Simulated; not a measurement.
# Sc on Ag(111): change of the work function

Aim: the work function of Ag(111) at several coverages of Sc (fcc site), and the dipole that each adsorbate carries.

Program: an electronic-structure code. Level of theory: plane-wave DFT, PBE-D3(BJ), built-in PAW. Results are calculated unless marked as measured.

Report form: the programs' logs are mostly left out.

### Step 1. Set-up

The cell holds 4 atoms: 4 Ag. Its edges and angles: a = 2.892 Å, b = 2.892 Å, c = 25.084 Å, α = 90.0°, β = 90.0°, γ = 60.0°. Vacuum lies along c.

### Step 2. The clean slab

The bare slab comes first, as the zero from which every change is counted. The two lowest layers are held at bulk places and the upper ones relax. The dipole correction removes the false field that a one-sided slab makes across the periodic vacuum, so each face gets a flat vacuum level of its own.

File input.yaml:

```yaml
crystal:
  lattice:
    - [2.8920667351, 0.0, 0.0]
    - [1.4460333675, 2.504603262, 0.0]
    - [0.0, 0.0, 25.084087803]
  atoms:
    - { symbol: Ag, position: [0.0, 0.0, 0.3587931947] }
    - { symbol: Ag, position: [0.3333333333, 0.3333333333, 0.4529310649] }
    - { symbol: Ag, position: [0.6666666667, 0.6666666667, 0.5470689351] }
    - { symbol: Ag, position: [0.0, 0.0, 0.6412068053] }
kpoints:
  mp_grid: { grid: [12, 12, 1] }
hamiltonian:
  xc: pbe
  dispersion: d3bj
scf:
  occupations: { method: fermi_dirac, width: 0.1 }
  convergence: { dr2_threshold: 1.0e-08 }
efield:
  axis: 3
  dipole_correction: true
  ramp_position: 0.97
  ramp_width: 0.06
relax:
  f_tol: 0.02
  max_steps: 60
  constraints: [{ sites: [0, 1] }]
output:
  write_potential: true
  write_density: true
  volumetric_format: npy
```

Started as:

```
dft run input.yaml --threads 4 --pin off --max-ram 12288MiB --backend cpu --events-out ev --progress --plain --runs-dir out
```

The job ended after 10 s (4 threads of Arm Neoverse V1, shared host; peak memory 0.51 GiB; 39 s of CPU time).

The steps of the relaxation:

```
step  energy less that of the first step (eV)  largest force component (eV/Å)
   1                                   0.0000                          0.1140
   2                                  -0.0001                          0.1394
   3                                  -0.0025                          0.0096
```

The run keeps the 6 symmetry operations that it works with, so distortions that break them were not tested.

The atoms that moved most (Å):

```csv
atom,dx,dy,dz,length
Ag4,0.000,0.000,-0.044,0.044
Ag3,0.000,0.000,-0.040,0.040
```

Numbers from this step:

```
energy at zero smearing   : -30363.3143 eV
work function, upper face : 4.456 eV
dipole along the normal   : 3.79e-5 e·Å
```

Running mean over 2.361 Å of the planar mean; the ramp of the sawtooth is left out. Table of electron's electrostatic potential energy less the Fermi level by z:

```csv
z (Å),electron's electrostatic potential energy less the Fermi level (eV)
3.5,4.46
4.0,4.46
4.5,4.46
5.0,4.45
5.5,4.44
6.0,4.38
6.5,4.20
7.0,3.49
7.5,1.21
8.0,-2.24
8.5,-4.95
9.0,-5.85
9.5,-6.00
10.0,-6.03
10.5,-6.05
11.0,-6.07
11.5,-6.11
12.0,-6.23
12.5,-6.31
13.0,-6.25
13.5,-6.12
14.0,-6.08
14.5,-6.07
15.0,-6.06
15.5,-6.02
16.0,-5.88
16.5,-5.06
17.0,-2.52
17.5,0.947
18.0,3.38
18.5,4.17
19.0,4.37
19.5,4.43
20.0,4.45
20.5,4.45
21.0,4.46
21.5,4.46
22.0,4.46
```

The relaxation took 3 steps and lowered the energy by 0.0025 eV; the largest force on the free atoms ends at 0.0096 eV/Å.

The work function of the upper face is 4.46 eV.

### Step 3. Adsorbate added, k-mesh 4×4×1, coverage 0.111 ML

System of this step: Sc/Ag(111). The cell holds 37 atoms: 36 Ag and 1 Sc. Its edges and angles: a = 8.676 Å, b = 8.676 Å, c = 27.895 Å, α = 90.0°, β = 90.0°, γ = 60.0°. Vacuum lies along c.

The clean slab as it ended is repeated in the plane and the adsorbate is set on one face; the cell's size fixes the coverage, and the k-mesh shrinks with it to keep the sampling density about even. Adsorbate and upper layers relax, since the dipole depends on the height.

File input.yaml:

```yaml
crystal:
  lattice:
    - [8.6762002052, 1.0e-10, 0.0]
    - [4.3381001025, 7.5138097861, 0.0]
    - [0.0, 0.0, 27.8949877847]
  atoms:
    - { symbol: Ag, position: [0.0, 0.0, 0.322638607] }
    - { symbol: Ag, position: [0.1111111111, 0.1111111111, 0.407290467] }
    - { symbol: Ag, position: [0.2222222222, 0.2222222222, 0.4905142769] }
    - { symbol: Ag, position: [0.0, 0.0, 0.5750100265] }
    - { symbol: Ag, position: [0.0, 0.3333333333, 0.322638607] }
    - { symbol: Ag, position: [0.1111111111, 0.4444444444, 0.407290467] }
    - { symbol: Ag, position: [0.2222222222, 0.5555555556, 0.4905142769] }
    - { symbol: Ag, position: [0.0, 0.3333333333, 0.5750100265] }
    - { symbol: Ag, position: [0.0, 0.6666666667, 0.322638607] }
    - { symbol: Ag, position: [0.1111111111, 0.7777777778, 0.407290467] }
    - { symbol: Ag, position: [0.2222222222, 0.8888888889, 0.4905142769] }
    - { symbol: Ag, position: [0.0, 0.6666666667, 0.5750100265] }
    - { symbol: Ag, position: [0.3333333333, 0.0, 0.322638607] }
    - { symbol: Ag, position: [0.4444444444, 0.1111111111, 0.407290467] }
    - { symbol: Ag, position: [0.5555555556, 0.2222222222, 0.4905142769] }
    - { symbol: Ag, position: [0.3333333333, 0.0, 0.5750100265] }
    - { symbol: Ag, position: [0.3333333333, 0.3333333333, 0.322638607] }
    - { symbol: Ag, position: [0.4444444444, 0.4444444444, 0.407290467] }
    - { symbol: Ag, position: [0.5555555556, 0.5555555556, 0.4905142769] }
    - { symbol: Ag, position: [0.3333333333, 0.3333333333, 0.5750100265] }
    - { symbol: Ag, position: [0.3333333333, 0.6666666667, 0.322638607] }
    - { symbol: Ag, position: [0.4444444444, 0.7777777778, 0.407290467] }
    - { symbol: Ag, position: [0.5555555556, 0.8888888889, 0.4905142769] }
    - { symbol: Ag, position: [0.3333333333, 0.6666666667, 0.5750100265] }
    - { symbol: Ag, position: [0.6666666667, 0.0, 0.322638607] }
    - { symbol: Ag, position: [0.7777777778, 0.1111111111, 0.407290467] }
    - { symbol: Ag, position: [0.8888888889, 0.2222222222, 0.4905142769] }
    - { symbol: Ag, position: [0.6666666667, 0.0, 0.5750100265] }
    - { symbol: Ag, position: [0.6666666667, 0.3333333333, 0.322638607] }
    - { symbol: Ag, position: [0.7777777778, 0.4444444444, 0.407290467] }
    - { symbol: Ag, position: [0.8888888889, 0.5555555556, 0.4905142769] }
    - { symbol: Ag, position: [0.6666666667, 0.3333333333, 0.5750100265] }
    - { symbol: Ag, position: [0.6666666667, 0.6666666667, 0.322638607] }
    - { symbol: Ag, position: [0.7777777778, 0.7777777778, 0.407290467] }
    - { symbol: Ag, position: [0.8888888889, 0.8888888889, 0.4905142769] }
    - { symbol: Ag, position: [0.6666666667, 0.6666666667, 0.5750100265] }
    - { symbol: Sc, position: [0.1111111111, 0.1111111111, 0.677361393] }
kpoints:
  mp_grid: { grid: [4, 4, 1] }
hamiltonian:
  xc: pbe
  dispersion: d3bj
scf:
  occupations: { method: fermi_dirac, width: 0.1 }
  convergence: { dr2_threshold: 1.0e-08 }
efield:
  axis: 3
  dipole_correction: true
  ramp_position: 0.97
  ramp_width: 0.06
relax:
  f_tol: 0.02
  max_steps: 60
  constraints:
    - { sites: [0, 1, 4, 5, 8, 9, 12, 13, 16, 17, 20, 21, 24, 25, 28, 29, 32, 33] }
output:
  bader: true
  write_potential: true
  write_density: true
  volumetric_format: npy
```

The job ended after 17 min (4 threads; peak memory 8.3 GiB).

Step by step:

```csv
step,energy less that of the first step (eV),largest force component (eV/Å)
1,0.0000,1.7414
2,-0.3669,1.7080
3,-0.7170,1.3799
4,-0.9326,0.6667
5,-1.0359,0.2682
6,-1.0482,0.0208
7,-1.0484,0.0061
```

The run keeps the 6 symmetry operations that it works with, so distortions that break them were not tested.

The atoms that moved most (Å):

```csv
atom,dx,dy,dz,length
Sc37,0.000,0.000,-0.859,0.859
Ag4,-0.055,-0.032,-0.046,0.079
Ag16,0.055,-0.032,-0.046,0.079
Ag8,0.000,0.063,-0.046,0.079
Ag20,-0.018,-0.010,0.073,0.075
Ag24,0.000,0.020,0.073,0.075
Ag32,0.018,-0.010,0.073,0.075
Ag15,0.000,0.007,0.037,0.038
```

The relaxed structure:

```xyz
37
Lattice="8.6762 0.0000 0.0000 4.3381 7.5138 0.0000 0.0000 0.0000 27.8950" Properties=species:S:1:pos:R:3
Ag    0.0000    0.0000    9.0000
Ag    1.4460    0.8349   11.3614
Ag    2.8956    1.6718   13.6742
Ag   -0.0550   -0.0317   15.9935
Ag    1.4460    2.5046    9.0000
Ag    2.8921    3.3395   11.3614
Ag    4.3441    4.1709   13.7201
Ag    1.4460    2.5681   15.9935
Ag    2.8921    5.0092    9.0000
Ag    4.3381    5.8441   11.3614
Ag    5.7841    6.6749   13.6742
Ag    2.8909    5.0099   16.0682
Ag    2.8921    0.0000    9.0000
Ag    4.3381    0.8349   11.3614
Ag    5.7841    1.6766   13.7201
Ag    2.9471   -0.0317   15.9935
Ag    4.3381    2.5046    9.0000
Ag    5.7841    3.3395   11.3614
Ag    7.2242    4.1709   13.7201
Ag    4.3205    2.4944   16.1126
Ag    5.7841    5.0092    9.0000
Ag    7.2302    5.8441   11.3614
Ag    8.6877    6.6723   13.6695
Ag    5.7841    5.0295   16.1126
Ag    5.7841    0.0000    9.0000
Ag    7.2302    0.8349   11.3614
Ag    8.6727    1.6718   13.6742
Ag    5.7841   -0.0014   16.0682
Ag    7.2302    2.5046    9.0000
Ag    8.6762    3.3395   11.3614
Ag   10.1222    4.1876   13.6695
Ag    7.2478    2.4944   16.1126
Ag    8.6762    5.0092    9.0000
Ag   10.1222    5.8441   11.3614
Ag   11.5568    6.6723   13.6695
Ag    8.6774    5.0099   16.0682
Sc    1.4460    0.8349   18.0355
```

This step gave:

| Quantity | Value |
| --- | --- |
| energy at zero smearing | -275404.5041 eV |
| work function, upper face | 3.015 eV |
| work function, lower face | 4.414 eV |
| dipole along the normal | 0.5040 e·Å |
| step between the vacuum levels | -1.399 eV |

Running mean over 2.361 Å of the planar mean; the ramp of the sawtooth is left out. The electron's electrostatic potential energy less the Fermi level by z:

```
z (Å)  electron's electrostatic potential energy less the Fermi level (eV)
    4                                                                 4.41
    5                                                                 4.41
    6                                                                 4.34
    7                                                                 3.45
    8                                                                -2.28
    9                                                                -5.87
   10                                                                -6.06
   11                                                                -6.10
   12                                                                -6.23
   13                                                                -6.22
   14                                                                -6.05
   15                                                                -5.99
   16                                                                -5.99
   17                                                                -3.66
   18                                                                 1.29
   19                                                                 2.19
   20                                                                 2.84
   21                                                                 2.99
   22                                                                 3.01
   23                                                                 3.01
   24                                                                 3.02
```

The relaxation took 7 steps and lowered the energy by 1.0 eV; the largest force on the free atoms ends at 0.0061 eV/Å.

The covered face has 3.02 eV, -1.44 eV against the clean one; the bare back face has moved by -0.04 eV, a measure of how thin the slab is.

(Part 1 of 3 ends here.)

[Logs are printed without paths, hosts, clocks, repeated set-up lines and the standing remarks that a program may print on its own settings, such as how far it seeks lower states.]

[Hosts, paths, dates, database ids (printed as entryN), source tags and the programs' standing remarks are cut or masked in the printed files.]

[Maps of the electrostatic potential energy from the program leave out the sawtooth potential of an applied field or a dipole correction, so their vacuum need not be flat; planar profiles and work functions include it.]
